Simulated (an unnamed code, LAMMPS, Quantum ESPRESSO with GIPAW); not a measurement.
# NMR parameters of a model of aluminate glass, Al6Sr5O14, part 2 of 3

LAMMPS, the unnamed code and Quantum ESPRESSO with GIPAW; PBE.

So far: A classical quench; Relaxing the model.

## 3. Electric field gradients

Nuclei with spin above ½ feel the field gradient, which sets the width and offset of their lines. It is a ground-state property, so one SCF run gives it.

This step: DFT, PBE, plane waves, PAW, scalar-relativistic, field gradients; PAW set soft_1, on the relaxed atoms.

Input file input.yaml:

```yaml
crystal:
  lattice:
    - [7.2056822, 0.38986518, 0.16924345]
    - [0.38986518, 7.20089802, -0.22355292]
    - [0.16924345, -0.22355292, 7.27271589]
  atoms:
    - { symbol: Al, position: [0.19475602, 0.80162907, 0.42237365] }
    - { symbol: Al, position: [0.98763452, 0.4747551, 0.50670745] }
[... 17 atom lines left out ...]
    - { symbol: O, position: [0.48788774, 0.04544037, 0.99906062] }
    - { symbol: O, position: [0.13879981, 0.00494613, 0.57594745] }
    - { symbol: O, position: [0.8901663, 0.34541716, 0.68397745] }
    - { symbol: O, position: [0.04183134, 0.32792937, 0.30046507] }
    - { symbol: O, position: [0.18934839, 0.59573374, 0.55428932] }
    - { symbol: O, position: [0.86881035, 0.97905256, 0.85880704] }
  symmetry: { detect: false }
kpoints:
  mp_grid: { grid: [2, 2, 2] }
scf:
  occupations: { method: fixed }
hamiltonian:
  xc: pbe
  pseudopotentials: { kind: paw, frozen_core: stored, paw: { folder: soft_1 } }
output:
  forces: true
  stress: true
  efg: { quadrupole_moments_barn: { Al: 0.1466, Sr: 0.305, O: -0.02558 } }
  write_density: true
  write_potential: true
  elf: true
  volumetric_format: npy
```

Started as:

```sh
> dft run input.yaml --threads 4 --pin off --max-ram 14336MiB --backend cpu --events-out ev --progress --plain --runs-dir out
```

The log of the run:

```text
[... set-up, SCF cycles and energies left out ...]
--- PAW observables at the nuclei: V_zz in 10²¹ V/m², potentials from the cell's mean, atoms counted from 1 ---
  atom   1  Al V_zz =    +2.931823   η = 0.9414   by run symmetry: not_imposed   C_q = +10.3926 MHz
            electrostatic potential = -1228.775221 V   contact ρ = none
  atom   2  Al V_zz =    -1.068948   η = 0.3959   by run symmetry: not_imposed   C_q = -3.7892 MHz
            electrostatic potential = -1229.301406 V   contact ρ = none
  atom   3  Al V_zz =    -1.084653   η = 0.7379   by run symmetry: not_imposed   C_q = -3.8448 MHz
            electrostatic potential = -1229.591697 V   contact ρ = none
  atom   4  Al V_zz =    +1.358656   η = 0.5420   by run symmetry: not_imposed   C_q = +4.8161 MHz
            electrostatic potential = -1228.664233 V   contact ρ = none
  atom   5  Al V_zz =    +3.068136   η = 0.7792   by run symmetry: not_imposed   C_q = +10.8758 MHz
            electrostatic potential = -1229.311266 V   contact ρ = none
  atom   6  Al V_zz =    -1.321595   η = 0.9633   by run symmetry: not_imposed   C_q = -4.6848 MHz
            electrostatic potential = -1229.210818 V   contact ρ = none
  atom   7  Sr V_zz =    +7.960798   η = 0.5230   by run symmetry: not_imposed   C_q = +58.7098 MHz
            electrostatic potential = -5508.392179 V   contact ρ = none
  atom   8  Sr V_zz =    +8.167723   η = 0.6804   by run symmetry: not_imposed   C_q = +60.2359 MHz
            electrostatic potential = -5508.485834 V   contact ρ = none
  atom   9  Sr V_zz =   +11.103230   η = 0.6601   by run symmetry: not_imposed   C_q = +81.8848 MHz
            electrostatic potential = -5508.643552 V   contact ρ = none
  atom  10  Sr V_zz =    -6.764207   η = 0.5072   by run symmetry: not_imposed   C_q = -49.8851 MHz
            electrostatic potential = -5507.494115 V   contact ρ = none
  atom  11  Sr V_zz =   -12.496091   η = 0.5391   by run symmetry: not_imposed   C_q = -92.1570 MHz
            electrostatic potential = -5508.619174 V   contact ρ = none
  atom  12  O  V_zz =    +4.008255   η = 0.6497   by run symmetry: not_imposed   C_q = -2.4792 MHz
            electrostatic potential = -623.169195 V   contact ρ = none
  atom  13  O  V_zz =    +3.791381   η = 0.6243   by run symmetry: not_imposed   C_q = -2.3451 MHz
            electrostatic potential = -622.898873 V   contact ρ = none
  atom  14  O  V_zz =    +4.447466   η = 0.3197   by run symmetry: not_imposed   C_q = -2.7509 MHz
            electrostatic potential = -622.011876 V   contact ρ = none
  atom  15  O  V_zz =    -5.428452   η = 0.2906   by run symmetry: not_imposed   C_q = +3.3576 MHz
            electrostatic potential = -621.714771 V   contact ρ = none
  atom  16  O  V_zz =    +4.553278   η = 0.3599   by run symmetry: not_imposed   C_q = -2.8163 MHz
            electrostatic potential = -622.706016 V   contact ρ = none
  atom  17  O  V_zz =    -2.503957   η = 0.5489   by run symmetry: not_imposed   C_q = +1.5488 MHz
            electrostatic potential = -622.394986 V   contact ρ = none
  atom  18  O  V_zz =    +3.050223   η = 0.9656   by run symmetry: not_imposed   C_q = -1.8866 MHz
            electrostatic potential = -623.452512 V   contact ρ = none
  atom  19  O  V_zz =    +3.260205   η = 0.2934   by run symmetry: not_imposed   C_q = -2.0165 MHz
            electrostatic potential = -623.260725 V   contact ρ = none
  atom  20  O  V_zz =    +2.198766   η = 0.1640   by run symmetry: not_imposed   C_q = -1.3600 MHz
            electrostatic potential = -623.305460 V   contact ρ = none
  atom  21  O  V_zz =    +3.751871   η = 0.9436   by run symmetry: not_imposed   C_q = -2.3206 MHz
            electrostatic potential = -622.274821 V   contact ρ = none
  atom  22  O  V_zz =    +3.500181   η = 0.3799   by run symmetry: not_imposed   C_q = -2.1649 MHz
            electrostatic potential = -622.182986 V   contact ρ = none
  atom  23  O  V_zz =    +3.620968   η = 0.2256   by run symmetry: not_imposed   C_q = -2.2396 MHz
            electrostatic potential = -622.988293 V   contact ρ = none
  atom  24  O  V_zz =    +3.649942   η = 0.9124   by run symmetry: not_imposed   C_q = -2.2576 MHz
            electrostatic potential = -622.330434 V   contact ρ = none
  atom  25  O  V_zz =    +3.515013   η = 0.6943   by run symmetry: not_imposed   C_q = -2.1741 MHz
            electrostatic potential = -622.052087 V   contact ρ = none
--- Band table (eV; the first three rows and the last of 8) ---
[...]
```

It took 10 s on 4 threads of Arm Neoverse V1, shared host; peak memory 1.1 GiB; 38 s of CPU time.

The largest coupling is 92.2 MHz, on Sr11 (Sr[5]).

## 4. Ground state in pw.x

The magnetic response is built on the occupied wave functions of its own program, converged tightly since errors pass straight into the currents.

A patched development version of Quantum ESPRESSO. The PAW files were made with ld1.x from the pslibrary 1.0.0 recipes, with GIPAW reconstruction switched on.

Input file scf.in:

```
&control
  calculation = 'scf'
  prefix = 'x'
  outdir = './tmp/'
  pseudo_dir = './'
/
&system
  ibrav = 0
  nat = 25
  ntyp = 3
  ecutwfc = 50
  ecutrho = 330
  nbnd = 76
  nosym = .true.
/
&electrons
  conv_thr = 1.0d-09
  mixing_beta = 0.7
  electron_maxstep = 100
/
ATOMIC_SPECIES
  Al 26.982 Al.pbe-n-kjpaw_psl.1.0.0-gipaw.UPF
  Sr 87.620 Sr.pbe-spn-kjpaw_psl.1.0.0-gipaw.UPF
  O 15.999 O.pbe-n-kjpaw_psl.1.0.0-gipaw.UPF
CELL_PARAMETERS angstrom
  7.20568220 0.38986518 0.16924345
  0.38986518 7.20089802 -0.22355292
  0.16924345 -0.22355292 7.27271589
ATOMIC_POSITIONS crystal
  Al 0.19475602 0.80162907 0.42237365
  Al 0.98763452 0.47475510 0.50670745
  Al 0.65692526 0.87259609 0.90009495
  Al 0.90496415 0.09652759 0.65073345
  Al 0.51124787 0.58778166 0.16485328
  Al 0.64501160 0.81688966 0.49007101
  Sr 0.81977032 0.12846378 0.19776978
  Sr 0.23678313 0.87125217 0.87845569
  Sr 0.34373515 0.15944034 0.28610087
  Sr 0.51810914 0.44172880 0.68415747
  Sr 0.00846644 0.56640756 0.08849212
  O 0.10075291 0.86603822 0.21050657
  O 0.83791780 0.65874167 0.43126268
  O 0.71394129 0.04789634 0.50652534
  O 0.44800547 0.78910818 0.34757991
  O 0.69727351 0.68265770 0.04146553
  O 0.55238330 0.77238862 0.70737484
  O 0.56261312 0.39043388 0.29244788
  O 0.34637407 0.55582421 -0.00716741
  O 0.48788774 0.04544037 0.99906062
  O 0.13879981 0.00494613 0.57594745
  O 0.89016630 0.34541716 0.68397745
  O 0.04183134 0.32792937 0.30046507
  O 0.18934839 0.59573374 0.55428932
  O 0.86881035 0.97905256 0.85880704
K_POINTS automatic
  2 2 2 1 1 1
```

Started as:

```sh
> mpirun -np 4 pw.x -nk 2 -in scf.in > scf.out
```

The log of the run:

```text
bravais-lattice index     =            0
     lattice parameter (alat)  =      13.6404  a.u.
     unit-cell volume          =    2535.0855 (a.u.)^3
     number of atoms/cell      =           25
     number of atomic types    =            3
     number of electrons       =       152.00
     number of Kohn-Sham states=           76
     kinetic-energy cutoff     =      50.0000  Ry
     charge density cutoff     =     330.0000  Ry
     scf convergence threshold =      1.0E-09
     mixing beta               =       0.7000
     number of iterations used =            8  plain     mixing
     Exchange-correlation= SLA-PW-PBX-PBC
                           (   1   4   3   4   0   0   0)
[...]
Al                3.00    26.98200     Al( 1.00)
     Sr               10.00    87.62000     Sr( 1.00)
     O                 6.00    15.99900     O ( 1.00)

     No symmetry found
[...]
number of k points=     4
[...]
Dense  grid:   256717 G-vectors     FFT dimensions: (  80,  80,  80)

     Smooth grid:   121071 G-vectors     FFT dimensions: (  64,  64,  64)

     Check: negative core charge=   -0.000003

     Initial potential from superposition of free atoms

     starting charge     151.9483, renormalised to     152.0000
     Starting wfcs are  120 randomized atomic wfcs

     Self-consistent Calculation

     iteration #  1     ecut=    50.00 Ry     beta= 0.70
     Davidson diagonalization with overlap
     ethr =  1.00E-02,  avg # of iterations =  1.0

     total energy              =   -2119.04267751 Ry
     estimated scf accuracy    <       9.26258309 Ry

     iteration #  2     ecut=    50.00 Ry     beta= 0.70
     Davidson diagonalization with overlap
     ethr =  6.09E-03,  avg # of iterations =  7.0

     total energy              =   -2123.08079249 Ry
     estimated scf accuracy    <      10.57909352 Ry

     iteration #  3     ecut=    50.00 Ry     beta= 0.70
     Davidson diagonalization with overlap
     ethr =  6.09E-03,  avg # of iterations =  2.0

     total energy              =   -2122.33176416 Ry
     estimated scf accuracy    <       2.46404680 Ry

     iteration #  4     ecut=    50.00 Ry     beta= 0.70
     Davidson diagonalization with overlap
     ethr =  1.62E-03,  avg # of iterations =  7.0

     total energy              =   -2125.90335422 Ry
     estimated scf accuracy    <       4.05387075 Ry

     iteration #  5     ecut=    50.00 Ry     beta= 0.70
     Davidson diagonalization with overlap
     ethr =  1.62E-03,  avg # of iterations =  1.5

     total energy              =   -2125.46651603 Ry
     estimated scf accuracy    <       3.90070600 Ry

     iteration #  6     ecut=    50.00 Ry     beta= 0.70
     Davidson diagonalization with overlap
     ethr =  1.62E-03,  avg # of iterations =  1.0

     total energy              =   -2124.28624089 Ry
     estimated scf accuracy    <       3.01842024 Ry

[...]
total energy              =   -2124.81202193 Ry
[...]
iteration # 34     ecut=    50.00 Ry     beta= 0.70
     Davidson diagonalization with overlap
     ethr =  5.85E-12,  avg # of iterations =  1.8

     total energy              =   -2124.81202193 Ry
     estimated scf accuracy    <          6.4E-09 Ry

     iteration # 35     ecut=    50.00 Ry     beta= 0.70
     Davidson diagonalization with overlap
     ethr =  4.22E-12,  avg # of iterations =  2.0

     total energy              =   -2124.81202193 Ry
     estimated scf accuracy    <          1.5E-09 Ry

     iteration # 36     ecut=    50.00 Ry     beta= 0.70
     Davidson diagonalization with overlap
     ethr =  9.61E-13,  avg # of iterations =  6.0

     End of self-consistent calculation
     [one-electron energies left out]

!    total energy              =   -2124.81202193 Ry
     total all-electron energy =    -36819.821308 Ry
     estimated scf accuracy    <          4.7E-10 Ry

     The total energy is the sum of the following terms:
     one-electron contribution =    -269.51670190 Ry
     hartree contribution      =     223.59849468 Ry
     xc contribution           =    -214.23738374 Ry
     ewald contribution        =    -564.15107735 Ry
     one-center paw contrib.   =   -1300.50535363 Ry

     convergence has been achieved in  36 iterations
[...]
JOB DONE.
```

## 5. Magnetic response

A weak, long-wave magnetic field induces currents, and the field that they make at each nucleus is its shielding.

Input file nmr.in:

```
&inputgipaw
  job = 'nmr'
  prefix = 'x'
  tmp_dir = './tmp/'
  restart_mode = 'from_scratch'
  verbosity = 'low'
  q_gipaw = 0.01
  spline_ps = .true.
  conv_threshold = 1.0d-12
  use_nmr_macroscopic_shape = .false.
  pawproj(1) = .true.
  pawproj(2) = .true.
  pawproj(3) = .true.
/
```

Started as:

```sh
> mpirun -np 4 gipaw.x -in nmr.in > nmr.out
```

The log of the run:

```text
[banner, memory and clock lines left out]
[a note of our patched build left out]

     Parallelizing q-star over 1 images

     IMPORTANT: XC functional enforced from input :
     Exchange-correlation= PBE
                           (   1   4   3   4   0   0   0)
     Any further DFT definition will be discarded
     Please, verify this is what you really want

     Check: negative core charge=   -0.000003
[...]
projs nearly linearly dependent: l=0  n1,n2= 1, 2  s=  0.99266918
[...]
alpha_pv=     66.7073 eV

     spline_ps is .false., expect some extrapolation errors

     q-space interpolation up to    60.00 Rydberg

     GIPAW job: nmr
     NMR macroscopic correction: no
[...]
Computing the magnetic susceptibility     isolve=0    ethr=  0.1000E-11
     Starting from scratch
     k-point #    1 of     4      pool #  1
[...]
End of magnetic susceptibility calculation

     f-sum rule (1st term):
          -153.0142         -0.0021         -0.0013
            -0.0020       -153.0496          0.0024
             0.0003          0.0018       -153.0332

     f-sum rule (2nd term):
            -2.7355          0.0101          0.0042
             0.0099         -2.7198         -0.0055
             0.0035         -0.0057         -2.7229

     f-sum rule (should be  -155.8108):
          -155.7497          0.0081          0.0030
             0.0078       -155.7694         -0.0031
             0.0038         -0.0039       -155.7561

[... susceptibilities left out ...]
     Contributions to the NMR chemical shifts: -------------------------------

     Macroscopic shape contribution in ppm:                    0.00
             0.0000          0.0000          0.0000
             0.0000          0.0000          0.0000
             0.0000          0.0000          0.0000

     Core contribution in ppm:

     Atom  1  Al  pos: (  0.247618  0.797145  0.405303)  core sigma:         766.76
     Atom  2  Al  pos: (  1.023444  0.511267  0.518987)  core sigma:         766.76
     Atom  3  Al  pos: (  0.724020  0.878109  0.895270)  core sigma:         766.76
     Atom  4  Al  pos: (  0.923865  0.125021  0.673877)  core sigma:         766.76
     Atom  5  Al  pos: (  0.545973  0.608880  0.159881)  core sigma:         766.76
     Atom  6  Al  pos: (  0.699504  0.834591  0.483596)  core sigma:         766.76
     Atom  7  Sr  pos: (  0.829924  0.166308  0.214506)  core sigma:        3441.03
     Atom  8  Sr  pos: (  0.304027  0.854746  0.863658)  core sigma:        3441.03
     Atom  9  Sr  pos: (  0.358458  0.168763  0.291383)  core sigma:        3441.03
     Atom 10  Sr  pos: (  0.557110  0.447465  0.687791)  core sigma:        3441.03
     Atom 11  Sr  pos: (  0.041119  0.562766  0.071817)  core sigma:        3441.03
     Atom 12  O   pos: (  0.152290  0.862884  0.187637)  core sigma:         271.07
     Atom 13  O   pos: (  0.882155  0.689063  0.433764)  core sigma:         271.07
     Atom 14  O   pos: (  0.727166  0.070655  0.525607)  core sigma:         271.07
     Atom 15  O   pos: (  0.497999  0.800649  0.336270)  core sigma:         271.07
     Atom 16  O   pos: (  0.733907  0.717397  0.036985)  core sigma:         271.07
[...]
Atom 25  O   pos: (  0.940319  0.997033  0.855341)  core sigma:         271.07

     Bare contribution in ppm:

     Atom  1  Al  pos: (  0.247618  0.797145  0.405303)  bare sigma:         -18.02
[...]
Atom  2  Al  pos: (  1.023444  0.511267  0.518987)  bare sigma:         -18.45
[...]
Atom  3  Al  pos: (  0.724020  0.878109  0.895270)  bare sigma:         -18.86
[...]
Atom  4  Al  pos: (  0.923865  0.125021  0.673877)  bare sigma:         -18.07
[...]
Atom  5  Al  pos: (  0.545973  0.608880  0.159881)  bare sigma:         -18.26
[...]
Atom  1  Al  pos: (  0.247618  0.797145  0.405303)  Total sigma:         474.41
[...]
Al      1    anisotropy:    -64.19    eta:    0.7924
[...]
Atom  2  Al  pos: (  1.023444  0.511267  0.518987)  Total sigma:         477.02
[...]
Al      2    anisotropy:     24.65    eta:    0.2636
[...]
Atom  3  Al  pos: (  0.724020  0.878109  0.895270)  Total sigma:         469.22
[...]
Al      3    anisotropy:     17.43    eta:    0.9506
[...]
Atom  4  Al  pos: (  0.923865  0.125021  0.673877)  Total sigma:         476.33
[...]
Al      4    anisotropy:     22.42    eta:    0.6362
[...]
Atom  5  Al  pos: (  0.545973  0.608880  0.159881)  Total sigma:         477.18
[...]
Al      5    anisotropy:     56.69    eta:    0.7690
[...]
Atom  6  Al  pos: (  0.699504  0.834591  0.483596)  Total sigma:         474.45
[...]
Al      6    anisotropy:     23.90    eta:    0.6889
[...]
Atom  7  Sr  pos: (  0.829924  0.166308  0.214506)  Total sigma:        2733.67
[...]
Sr      7    anisotropy:   -158.73    eta:    0.6605
[...]
Atom  8  Sr  pos: (  0.304027  0.854746  0.863658)  Total sigma:        2738.12
[...]
Sr      8    anisotropy:   -153.50    eta:    0.8775
[...]
Atom  9  Sr  pos: (  0.358458  0.168763  0.291383)  Total sigma:        2736.74
[...]
Sr      9    anisotropy:    210.14    eta:    0.8698
[...]
Atom 10  Sr  pos: (  0.557110  0.447465  0.687791)  Total sigma:        2948.95
[...]
Sr     10    anisotropy:    131.16    eta:    0.3867
[...]
Atom 11  Sr  pos: (  0.041119  0.562766  0.071817)  Total sigma:        2701.90
[...]
Sr     11    anisotropy:   -358.74    eta:    0.4062
[...]
Atom 12  O   pos: (  0.152290  0.862884  0.187637)  Total sigma:          33.80
[...]
O      12    anisotropy:     77.36    eta:    0.9261
[...]
Atom 13  O   pos: (  0.882155  0.689063  0.433764)  Total sigma:         171.14
[...]
O      13    anisotropy:     34.10    eta:    0.5866
[...]
Atom 14  O   pos: (  0.727166  0.070655  0.525607)  Total sigma:         152.29
[...]
O      14    anisotropy:     73.28    eta:    0.6407
[...]
Atom 15  O   pos: (  0.497999  0.800649  0.336270)  Total sigma:         177.69
[...]
O      15    anisotropy:    -24.60    eta:    0.7986
[...]
Atom 16  O   pos: (  0.733907  0.717397  0.036985)  Total sigma:         133.20
[...]
O      16    anisotropy:    108.14    eta:    0.4577
[...]
Atom 17  O   pos: (  0.609728  0.778464  0.701747)  Total sigma:         128.25
[...]
O      17    anisotropy:     50.21    eta:    0.9188
[...]
Atom 18  O   pos: (  0.589582  0.410828  0.295756)  Total sigma:          47.17
[...]
O      18    anisotropy:    -66.63    eta:    0.6990
[...]
Atom 19  O   pos: (  0.375626  0.573422 -0.016314)  Total sigma:          37.64
[...]
O      19    anisotropy:     91.99    eta:    0.7965
[...]
Atom 20  O   pos: (  0.512920  0.040741  1.016637)  Total sigma:          32.04
[...]
O      20    anisotropy:    -88.07    eta:    0.9504
[...]
Atom 21  O   pos: (  0.152330 -0.005406  0.583398)  Total sigma:         165.26
[...]
O      21    anisotropy:     44.15    eta:    0.4082
[...]
Atom 22  O   pos: (  0.923315  0.371485  0.699316)  Total sigma:         192.30
[...]
O      22    anisotropy:    -20.95    eta:    0.6613
[...]
Atom 23  O   pos: (  0.066516  0.320097  0.293559)  Total sigma:         -22.84
[...]
O      23    anisotropy:   -125.40    eta:    0.0553
[...]
Atom 24  O   pos: (  0.234193  0.587366  0.544464)  Total sigma:         165.09
[...]
O      24    anisotropy:     46.36    eta:    0.6469
[...]
Atom 25  O   pos: (  0.940319  0.997033  0.855341)  Total sigma:         160.01
[...]
O      25    anisotropy:    -29.92    eta:    0.6743
[...]
```

This build of gipaw.x prints that it isn't audited and that its numbers are no references by themselves.

The f-sum rule, a check on cutoff and mesh, is missed by at most 0.061 electrons on its diagonal, or 0.002 an atom.

(Part 2 of 3 ends here.)

[Banner, clock, file and message-heading lines were taken out of the pw.x and gipaw.x logs.]

[Logs are printed without paths, hosts, clocks, repeated set-up lines and the standing remarks that a program may print on its own settings, such as how far it seeks lower states.]

[Hosts, paths, dates, database ids (printed as entryN), source tags and the programs' standing remarks are cut or masked in the printed files.]

[Where a shifted k mesh is named, it is that of the shielding runs; field gradients and relaxations by the unnamed code can have run on the unshifted mesh.]

[This study's Quantum ESPRESSO runs used a patched development version (8.0dev).]
